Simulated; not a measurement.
# 1T-TiTe2 bilayer (AA) in a perpendicular field, part 2 of 3

Wanted: the out-of-plane response of the 1T-TiTe2 bilayer (AA). A positive field points along +c.

Plane-wave DFT, PBE-D3(BJ), built-in PAW (the session's first sound run).

So far. Step 2 (Relaxing the slab): The lattice constant a goes from 3.750 to 3.685 Å.

## (3) Single point, field 0

A sawtooth potential applies the field, turning back in the middle of the vacuum. With the dipole correction the typed value is the field outside the slab. The induced dipole is small, so the SCF threshold is tight.

The cell differs from the one that the last finished run ended in (c 52.352 → 27.977 Å).

input.yaml

```yaml
crystal:
  lattice:
    - [3.6845499666, 0.0, 0.0]
    - [-1.8422749833, 3.1909138726, 0.0]
    - [0.0, 0.0, 27.9768926065]
  atoms:
    - { symbol: Te, position: [0.6666666667, 0.3333333333, 0.321694054] }
    - { symbol: Ti, position: [0.0, 0.0, 0.3848539296] }
    - { symbol: Te, position: [0.3333333333, 0.6666666667, 0.4468437972] }
    - { symbol: Te, position: [0.6666666667, 0.3333333333, 0.5531562028] }
    - { symbol: Ti, position: [0.0, 0.0, 0.6151460704] }
    - { symbol: Te, position: [0.3333333333, 0.6666666667, 0.678305946] }
kpoints:
  mp_grid: { grid: [12, 12, 1] }
  band_path:
    path: [[0, 0, 0], [0.5, 0, 0], [0.33333333, 0.33333333, 0], [0, 0, 0]]
    npoints: 16
hamiltonian:
  xc: pbe
  dispersion: d3bj
scf:
  occupations: { method: fermi_dirac, width: 0.02585 }
  convergence: { dr2_threshold: 1.0e-10 }
efield:
  axis: 3
  dipole_correction: true
  ramp_position: 0.97
  ramp_width: 0.06
  amplitude: 0
output:
  dos: { projected: true, e_range: [-6, 5] }
  bader: true
  write_potential: true
  write_density: true
  volumetric_format: npy
  elf: true
```

Launch:

```
$ dft run input.yaml --threads 4 --pin off --max-ram 6144MiB --backend cpu --events-out ev --progress --plain --runs-dir out
```

Numbers of over 12 decimals in the logs are rounded to 6 here.

Log:

```text
[...]
Crystal: 6 atoms, lattice volume = 328.927 Å³
Basis set: ecut = 420 eV, 6405 PW (Γ)
Bands: 53, of which v1, the nominal top of the filled ones, is band 44 counted from 1 (43 counted from 0)
Symmetry: 6 space group operations
k-points: 19 of 144 (time reversal used)
[...]
SCF iter   1: F=—  HF=-32925.883311 eV  |F-HF|=—  |Δ(HF+E_count)|=         —  Δρ=2.66e-3  dr2=8.37e-2  ethr=1.77e-3  p=0.000 e·Å  D=1.60e-13 V/Å  ΔV_dip=-0.00 eV  dr2_dipole=9.11e-6  V_vac-E_F(+/−)=4.77/4.77 eV  ⟨swp⟩=8.7  Hψ=4209  notcnv=0
efield: sawtooth ramp at fractional position 0.9700 (set: `efield.ramp_position`, or a place that a band, a saddle search or an elastic batch's reference lends), width 0.0600; the density the first Hamiltonian is built on has a dipole p = 0.000 e·Å; the dipole correction subtracts the counter field D = 1.60e-13 V/Å, which shifts the + side's vacuum level by -0.00 eV against the − side's; the planar-averaged density in the ramp window peaks in size at 7.9e-6 e/Å³
[...]
SCF iter   2: F=—  HF=-32925.906526 eV  |F-HF|=—  |Δ(HF+E_count)|=   2.32e-2  Δρ=4.90e-3  dr2=3.31e-1  ethr=9.52e-5  p=0.000 e·Å  D=2.42e-4 V/Å  ΔV_dip=-0.01 eV  dr2_dipole=9.55e-5  V_vac-E_F(+/−)=5.08/5.09 eV  ⟨swp⟩=3.9  Hψ=2366  notcnv=0  defer=53
[...]
SCF iter  11: F=-32925.878121 eV  HF=-32925.878121 eV  |F-HF|=2.91e-11  |Δ(HF+E_count)|=  1.24e-10  Δρ=4.54e-8  dr2=1.40e-11  ethr=1.00e-12  p=-0.000 e·Å  D=-9.20e-8 V/Å  ΔV_dip=0.00 eV  dr2_dipole=2.77e-14  V_vac-E_F(+/−)=4.83/4.83 eV  ⟨swp⟩=9.8  Hψ=3095  notcnv=0
SCF 1 converged in 11 iterations: F = -32925.878121 eV  dr2 = 1.40e-11
[...]
NSCF: frozen V_eff on 49 k-points
efield: sawtooth ramp at fractional position 0.9700 (kept from the solve that this one continues, or follows in the run), width 0.0600; the density the first Hamiltonian is built on has a dipole p = -0.000 e·Å; the dipole correction subtracts the counter field D = -9.20e-8 V/Å, which shifts the + side's vacuum level by +0.00 eV against the − side's; the planar-averaged density in the ramp window peaks in size at 2.2e-6 e/Å³
WARN: The output density's exchange-correlation potential varies sharply where the density is thin. Do not read a vacuum level from v_tot or v_xc, or from such a field of the output density. On a cell that repeats whose density bears no net charge and no dipole along the vacuum's axis use v_es (v_loc + v_h of the components); under efield.dipole_correction with no amplitude use v_es + v_field, which holds any externa [...]
SCF converged after 11 iterations
Free energy (F): -32925.878121 eV
[...]
Internal energy: -32925.873519 eV  (E = F + TS)
E sigma→0 (E₀):  -32925.875820 eV
Entropy (-TS):   -0.004602 eV (-0.767 meV/atom)
Fermi energy:    2.530315 eV
Dipole field:    D = 0.000000 V/Å  (p = 0.000000 e·Å, saw-weighted, corrected)
Work function:   Φ+ = 4.8290 eV   Φ− = 4.8291 eV
Levels:          The Fermi level and band energies are counted from a zero that moves with the ramp; work functions are not
[...]
--- Band table (eV; the first three rows and the last of 19) ---
  k-point 0: bands = [... 40 lower, 2.8934, 3.0170, 3.0170, 3.0234, 3.0234, 3.5449, 3.6885, 3.6885, ... 5 higher]
  k-point 1: bands = [... 40 lower, 2.4660, 2.5769, 2.7534, 2.8155, 2.9173, 3.2100, 3.7692, 3.8554, ... 5 higher]
  k-point 2: bands = [... 40 lower, 1.4521, 2.0528, 2.3420, 2.4589, 2.8294, 3.0467, 3.7333, 3.9987, ... 5 higher]
  k-point 18: bands = [... 40 lower, 0.3286, 0.3286, 0.6625, 0.6625, 3.6695, 3.6695, 3.7335, 3.7387, ... 5 higher]
--- Bader charges: 6 sites ---
  site symbol  charge [e]  shift [e]
     0     Te     -0.6724     0.0015
     1     Ti      1.3464     0.0028
     2     Te     -0.6740     0.0013
     3     Te     -0.6739     0.0013
     4     Ti      1.3463     0.0028
     5     Te     -0.6724     0.0015
  estimated error of the sums over rays = 5.5e-4 e
```

Elapsed: 21 s, on 4 threads of Intel Xeon Platinum 8488C (Sapphire Rapids), shared host; peak memory 1.1 GiB.

The column dr2 measures how far the density is from self-consistency, as an energy; F and HF (Harris–Foulkes) agree once it is small.

Numbers from this step:

| Quantity | Value |
| --- | --- |
| energy at zero smearing | -32925.8758 eV |
| work function, upper face | 4.829 eV |
| dipole along the normal | 1.50e-7 e·Å |

Running mean over a fixed 2.8 Å (it still follows the layers) of the planar mean; the ramp of the sawtooth is left out. The electron's electrostatic potential energy less the Fermi level by z:

```csv
z (Å),electron's electrostatic potential energy less the Fermi level (eV)
4,4.83
5,4.82
6,4.75
7,3.54
8,1.53
9,-1.60
10,-4.09
11,-4.95
12,-3.53
13,-0.524
14,-0.122
15,-0.572
16,-3.59
17,-4.99
18,-4.07
19,-1.52
20,1.59
21,3.60
22,4.75
23,4.82
24,4.83
```

The density of states has structure finer than the step of the table below, so its rows give means over 0.25 eV, whole bins alone (the curve runs from -6 to 1.99 eV). Peaks (eV: height): -2.390: 9.09, -1.450: 17.5, 0.400: 8.65, 1.250: 14.4, 1.390: 31.1, 1.550: 19.1, 1.690: 18.9.

The density of states by energy, zero at the Fermi level; means over each step:

```csv
energy (eV),density of states (states/eV a cell)
-5.50,0
-5.25,0.0460
-5.00,2.07
-4.75,2.69
-4.50,4.11
-4.25,5.35
-4.00,4.14
-3.75,4.79
-3.50,3.63
-3.25,3.20
-3.00,4.61
-2.75,3.97
-2.50,7.04
-2.25,5.76
-2.00,7.46
-1.75,8.70
-1.50,9.33
-1.25,5.80
-1.00,3.76
-0.75,3.63
-0.50,2.56
-0.25,1.77
0.00,2.56
0.25,4.49
0.50,5.56
0.75,3.43
1.00,2.26
1.25,11.8
1.50,14.9
1.75,5.45
```

Projected DOS per atom over height of the atomic layer and energy from the Fermi level. Layers: Te Ti Te Te Ti Te from below.

Values in states/eV, 22 rows by 6 columns, each cell a mean:
```
0.21 1.29 0.16 0.16 1.29 0.21
0.81 5.76 0.68 0.68 5.76 0.81
0.29 1.77 0.28 0.28 1.77 0.29
0.15 1.48 0.18 0.18 1.48 0.15
0.22 2.08 0.23 0.23 2.08 0.22
0.18 0.93 0.16 0.16 0.93 0.18
0.32 0.39 0.26 0.26 0.39 0.32
0.70 0.45 0.58 0.58 0.45 0.70
0.84 0.53 0.67 0.67 0.53 0.84
1.41 1.40 1.43 1.43 1.40 1.41
1.42 1.35 1.36 1.36 1.35 1.42
1.33 0.91 0.93 0.93 0.91 1.33
1.14 0.75 1.04 1.04 0.75 1.14
0.83 0.46 0.93 0.93 0.46 0.83
0.71 0.32 0.51 0.51 0.32 0.71
1.08 0.42 0.67 0.67 0.42 1.08
1.06 0.35 0.85 0.85 0.35 1.06
0.60 0.43 1.38 1.38 0.43 0.60
0.26 0.30 0.83 0.83 0.30 0.26
0.11 0.13 0.34 0.34 0.13 0.11
0.00 0.00 0.00 0.00 0.00 0.00
0.00 0.00 0.00 0.00 0.00 0.00
```
Columns: height of the atomic layer (Å) from 9 to 19.0 (not evenly spaced); rows upwards: energy from the Fermi level (eV) from -5.96 to 1.96.

The electronic bands at the labelled points (eV, zero at the Fermi level):

```csv
point,band 41,band 42,band 43,band 44,band 45,band 46,band 47,band 48
Γ,0.36,0.49,0.49,0.49,0.49,1.01,1.16,1.16
halfway,-1.39,-0.73,-0.50,-0.34,0.10,0.28,1.26,1.45
M,-1.69,-1.42,-0.76,-0.47,-0.26,-0.06,1.34,1.34
halfway,-2.08,-2.01,-1.82,-1.61,0.53,0.77,1.36,1.39
K,-2.20,-2.20,-1.87,-1.87,1.14,1.14,1.20,1.21
halfway,-1.57,-1.44,-1.15,-0.77,0.52,0.64,1.13,1.30
Γ,0.36,0.49,0.49,0.49,0.49,1.01,1.16,1.16
```

Valence density in the ca plane at fractional y = 0.000, with atoms of Ti within 0.2 Å of it. It is the smooth field of the valence electrons, not physical close to the nuclei.

Values in units of 1e0 e/Å³, 6 rows by 16 columns, each cell a mean:
```
0.0 0.0 0.0 0.0 0.0 0.0 0.1 0.1 2.7 3.7 0.2 0.1 0.0 0.1 0.5 5.4
0.0 0.0 0.0 0.0 0.0 0.0 0.1 0.3 0.3 0.4 0.3 0.1 0.1 0.2 0.3 0.4
0.0 0.0 0.0 0.0 0.0 0.0 0.2 0.4 0.2 0.2 0.4 0.3 0.1 0.4 0.3 0.1
0.0 0.0 0.0 0.0 0.0 0.0 0.2 0.4 0.2 0.2 0.4 0.2 0.1 0.3 0.3 0.2
0.0 0.0 0.0 0.0 0.0 0.0 0.1 0.2 0.7 0.9 0.2 0.1 0.1 0.2 0.3 1.2
0.0 0.0 0.0 0.0 0.0 0.0 0.0 0.1 3.7 5.0 0.2 0.1 0.0 0.1 0.7 7.3
```
Columns run along c (16.0 Å, from fractional 0.07 to 0.64 of the cell), rows up along a (3.7 Å). Atoms in or near the plane, at fractional coordinates: Ti at (0.38, 0.00), Ti at (0.62, 0.00).

ELF in the ca plane at fractional y = 0.000, with atoms of Ti within 0.2 Å of it. It is the smooth field of the valence electrons, not physical close to the nuclei.

Ten even steps from '0' (0.00) to '9' (0.71), each cell a mean:
```
00000000000000000012212755721221000012214746
00000000000000001235542577524553100235532677
00000000000000124678885211258876311478874211
00000000000000257988888522588888523788887422
00000000000001369997788644788778623787788644
00000000000001358997788633688788623787788534
00000000000000136788887311378887412688886211
00000000000000012456763344336764201357753344
00000000000000000123422788722432000123323878
00000000000000000011212722721211000012104614
```
Columns run along c (16.0 Å, from fractional 0.07 to 0.64 of the cell), rows up along a (3.7 Å). Atoms in or near the plane, at fractional coordinates: Ti at (0.38, 0.00), Ti at (0.62, 0.00).

Electrostatic potential energy in the ca plane at fractional y = 0.000, with atoms of Ti within 0.2 Å of it. With pseudopotentials it is smooth inside the atoms' cores, unlike the true potential.

Ten even steps from '0' (-33 eV) to '9' (7 eV), each cell a mean:
```
99999999999999999999985000058999999999973000
99999999999999999999987311478999999999986311
99999999999999999998888766788889999988888766
99999999999999999987788888887778999887788888
99999999999999999876678999987667899876678999
99999999999999999986678999887668999876678999
99999999999999999988888877888788999988888877
99999999999999999999887533578899999998887534
99999999999999999999986100268999999999984100
99999999999999999999984000058999999999973000
```
Columns run along c (16.0 Å, from fractional 0.07 to 0.64 of the cell; values clipped at the 3rd and 97th percentile), rows up along a (3.7 Å). Atoms in or near the plane, at fractional coordinates: Ti at (0.38, 0.00), Ti at (0.62, 0.00).

The work function of the upper face is 4.83 eV.

## (4) Single point, field 0.1 V/Å

input.yaml: that of step 3 with these lines changed.

```diff
@@ -28,6 +28,4 @@
   ramp_width: 0.06
-  amplitude: 0
+  amplitude: 0.1
 output:
-  dos: { projected: true, e_range: [-6, 5] }
-  bader: true
   write_potential: true
@@ -35,2 +33 @@
   volumetric_format: npy
-  elf: true
```

Log:

```text
[...]
Crystal: 6 atoms, lattice volume = 328.927 Å³
Basis set: ecut = 420 eV, 6405 PW (Γ)
Bands: 53, of which v1, the nominal top of the filled ones, is band 44 counted from 1 (43 counted from 0)
Symmetry: 6 space group operations
k-points: 19 of 144 (time reversal used)
[...]
k-point 0: bands = [... 40 lower, 2.8930, 3.0158, 3.0158, 3.0237, 3.0237, 3.5444, 3.6880, 3.6880, ... 5 higher]
  k-point 1: bands = [... 40 lower, 2.4654, 2.5766, 2.7528, 2.8152, 2.9168, 3.2096, 3.7686, 3.8548, ... 5 higher]
  k-point 2: bands = [... 40 lower, 1.4517, 2.0524, 2.3415, 2.4586, 2.8289, 3.0463, 3.7327, 3.9982, ... 5 higher]
  k-point 18: bands = [... 40 lower, 0.3242, 0.3318, 0.6550, 0.6694, 3.6675, 3.6705, 3.7323, 3.7391, ... 5 higher]
[key lines of the parts left out:]
SCF converged after 12 iterations
Free energy (F): -32925.882214 eV
Fermi energy:    2.529941 eV
Dipole field:    D = 0.045038 V/Å  (p = 0.081869 e·Å, saw-weighted, corrected)
```

Run time: 12 s. Hardware: 4 threads; peak memory 0.98 GiB.

The dipole is 0.0819 e·Å.

## (5) Atoms held, field -0.1 V/Å

input.yaml: that of step 4 with these lines changed.

```diff
@@ -28,3 +28,3 @@
   ramp_width: 0.06
-  amplitude: 0.1
+  amplitude: -0.1
 output:
```

Log:

```text
[...]
Crystal: 6 atoms, lattice volume = 328.927 Å³
Basis set: ecut = 420 eV, 6405 PW (Γ)
Bands: 53, of which v1, the nominal top of the filled ones, is band 44 counted from 1 (43 counted from 0)
Symmetry: 6 space group operations
k-points: 19 of 144 (time reversal used)
[...]
k-point 0: bands = [... 40 lower, 2.8930, 3.0158, 3.0158, 3.0237, 3.0237, 3.5444, 3.6880, 3.6880, ... 5 higher]
  k-point 1: bands = [... 40 lower, 2.4654, 2.5766, 2.7528, 2.8152, 2.9168, 3.2096, 3.7686, 3.8548, ... 5 higher]
  k-point 2: bands = [... 40 lower, 1.4517, 2.0524, 2.3415, 2.4586, 2.8289, 3.0463, 3.7327, 3.9982, ... 5 higher]
  k-point 18: bands = [... 40 lower, 0.3242, 0.3318, 0.6550, 0.6694, 3.6675, 3.6705, 3.7323, 3.7391, ... 5 higher]
[key lines of the parts left out:]
SCF converged after 12 iterations
Free energy (F): -32925.882214 eV
Fermi energy:    2.529941 eV
Dipole field:    D = -0.045039 V/Å  (p = -0.081870 e·Å, saw-weighted, corrected)
```

Run time: 12 s. Hardware: 4 threads; peak memory 0.98 GiB; 47 s of CPU time.

The dipole is -0.0819 e·Å.

## (6) Single point, field 0.5 V/Å

input.yaml: that of step 5 with these lines changed.

```diff
@@ -28,3 +28,3 @@
   ramp_width: 0.06
-  amplitude: -0.1
+  amplitude: 0.5
 output:
```

Log:

```text
[...]
Crystal: 6 atoms, lattice volume = 328.927 Å³
Basis set: ecut = 420 eV, 6405 PW (Γ)
Bands: 53, of which v1, the nominal top of the filled ones, is band 44 counted from 1 (43 counted from 0)
Symmetry: 6 space group operations
k-points: 19 of 144 (time reversal used)
[...]
k-point 0: bands = [... 40 lower, 2.8827, 2.9972, 2.9972, 3.0217, 3.0217, 3.5342, 3.6746, 3.6746, ... 5 higher]
  k-point 1: bands = [... 40 lower, 2.4523, 2.5688, 2.7392, 2.8080, 2.9064, 3.1995, 3.7555, 3.8419, ... 5 higher]
  k-point 2: bands = [... 40 lower, 1.4424, 2.0428, 2.3284, 2.4506, 2.8183, 3.0366, 3.7190, 3.9858, ... 5 higher]
  k-point 18: bands = [... 40 lower, 0.2949, 0.3331, 0.6193, 0.6911, 3.6499, 3.6647, 3.7141, 3.7365, ... 5 higher]
[key lines of the parts left out:]
SCF converged after 15 iterations
Free energy (F): -32925.980498 eV
Fermi energy:    2.520739 eV
Dipole field:    D = 0.225383 V/Å  (p = 0.409692 e·Å, saw-weighted, corrected)
```

Elapsed: 14 s, on 4 threads; peak memory 0.98 GiB.

The dipole is 0.410 e·Å.

## (7) Single point, field -0.3 V/Å

input.yaml: that of step 6 with these lines changed.

```diff
@@ -28,4 +28,6 @@
   ramp_width: 0.06
-  amplitude: 0.5
+  amplitude: -0.3
 output:
+  dos: { projected: true, e_range: [-6, 5] }
+  bader: true
   write_potential: true
@@ -33 +35,2 @@
   volumetric_format: npy
+  elf: true
```

Log:

```text
[...]
Crystal: 6 atoms, lattice volume = 328.927 Å³
Basis set: ecut = 420 eV, 6405 PW (Γ)
Bands: 53, of which v1, the nominal top of the filled ones, is band 44 counted from 1 (43 counted from 0)
Symmetry: 6 space group operations
k-points: 19 of 144 (time reversal used)
[...]
k-point 18: bands = [... 40 lower, 0.3120, 0.3348, 0.6383, 0.6815, 3.6608, 3.6696, 3.7253, 3.7392, ... 5 higher]
--- Bader charges: 6 sites ---
  site symbol  charge [e]  shift [e]
     0     Te     -0.6548     0.0015
     1     Ti      1.3470     0.0028
     2     Te     -0.6739     0.0014
     3     Te     -0.6739     0.0013
     4     Ti      1.3456     0.0028
     5     Te     -0.6899     0.0014
  estimated error of the sums over rays = 5.8e-4 e
[key lines of the parts left out:]
SCF converged after 12 iterations
Free energy (F): -32925.914967 eV
Fermi energy:    2.526926 eV
Dipole field:    D = -0.135152 V/Å  (p = -0.245674 e·Å, saw-weighted, corrected)
```

It took 23 s on 4 threads; peak memory 1.1 GiB; 89 s of CPU time.

The dipole is -0.246 e·Å.

## (8) Response, atoms held

This step: plane-wave DFT, PBE-D3(BJ), built-in PAW; response to a field along the normal, atoms held.

The dipoles give the slope, and the difference of two potentials shows where the field is screened.

Numbers from this step:

| Property | Result |
| --- | --- |
| equivalent conductor thickness p/(ε₀AE) | 12.60 Å |
| distance between the outer atoms | 9.977 Å |

Dipole of the cell against applied field:

```csv
applied field (V/Å),dipole of the cell (e·Å)
-0.300,-0.246
-0.100,-0.0819
0.000,0
0.100,0.0819
0.500,0.410
```

Local field over the applied field, running mean. From the potentials at -0.1 and 0.1 V/Å; running mean over 2.5 Å. Table of local field over applied field by z:

```csv
z (Å),local field over applied field
4.5,0.997
5.0,0.991
5.5,0.976
6.0,0.940
6.5,0.861
7.0,0.725
7.5,0.556
8.0,0.383
8.5,0.220
9.0,0.0945
9.5,0.0361
10.0,0.0183
10.5,0.0108
11.0,0.0106
11.5,0.0161
12.0,0.0120
12.5,0.00693
13.0,0.00803
13.5,0.00999
14.0,0.0101
14.5,0.00996
15.0,0.00789
15.5,0.00706
16.0,0.0123
16.5,0.0160
17.0,0.0104
17.5,0.0111
18.0,0.0188
18.5,0.0373
19.0,0.0991
19.5,0.227
20.0,0.391
20.5,0.564
21.0,0.733
21.5,0.865
22.0,0.943
22.5,0.977
23.0,0.992
23.5,0.997
```

Electrons, planar mean, per unit field. Table of induced electron density by z:

z (Å), induced electron density (e/Å³ per V/Å) and a bar from the least value:
```
        5    0.00004 ###############
        6    0.00030 #################
        7    0.00170 #######################
        8    0.00313 ##############################
        9    0.00058 ##################
       10   -0.00013 ###############
       11    0.00003 ###############
       12    0.00005 ###############
       13   -0.00007 ###############
       14    0.00001 ###############
       15    0.00005 ###############
       16   -0.00005 ###############
       17   -0.00003 ###############
       18    0.00006 ###############
       19   -0.00059 ############
       20   -0.00318 
       21   -0.00164 #######
       22   -0.00028 ##############
       23   -0.00004 ###############
```

By hand: between -0.1 and 0.1 V/Å the dipole changes by 0.1637 e·Å, a slope of 0.8187 e·Å²/V. A perfect conductor of thickness t has p = ε₀AEt, so t = 180.95 × 0.8187 / 11.757 = 12.60 Å (e/ε₀ = 180.95 V·Å, A in Å²).

The induced dipole is that of a conductor 12.60 Å thick.

(Continued in part 3 of 3.)

[Logs are printed without paths, hosts, clocks, repeated set-up lines and the standing remarks that a program may print on its own settings, such as how far it seeks lower states.]

[Hosts, paths, dates, database ids (printed as entryN), source tags and the programs' standing remarks are cut or masked in the printed files.]

[Maps of the electrostatic potential energy from the program leave out the sawtooth potential of an applied field or a dipole correction, so their vacuum need not be flat; planar profiles and work functions include it.]

[The density of states shown here was stored with 400 of the rows of the run's finer table, so its peaks can read low, often by over a quarter, or be missed, and its means over a window can be off by a tenth or more.]
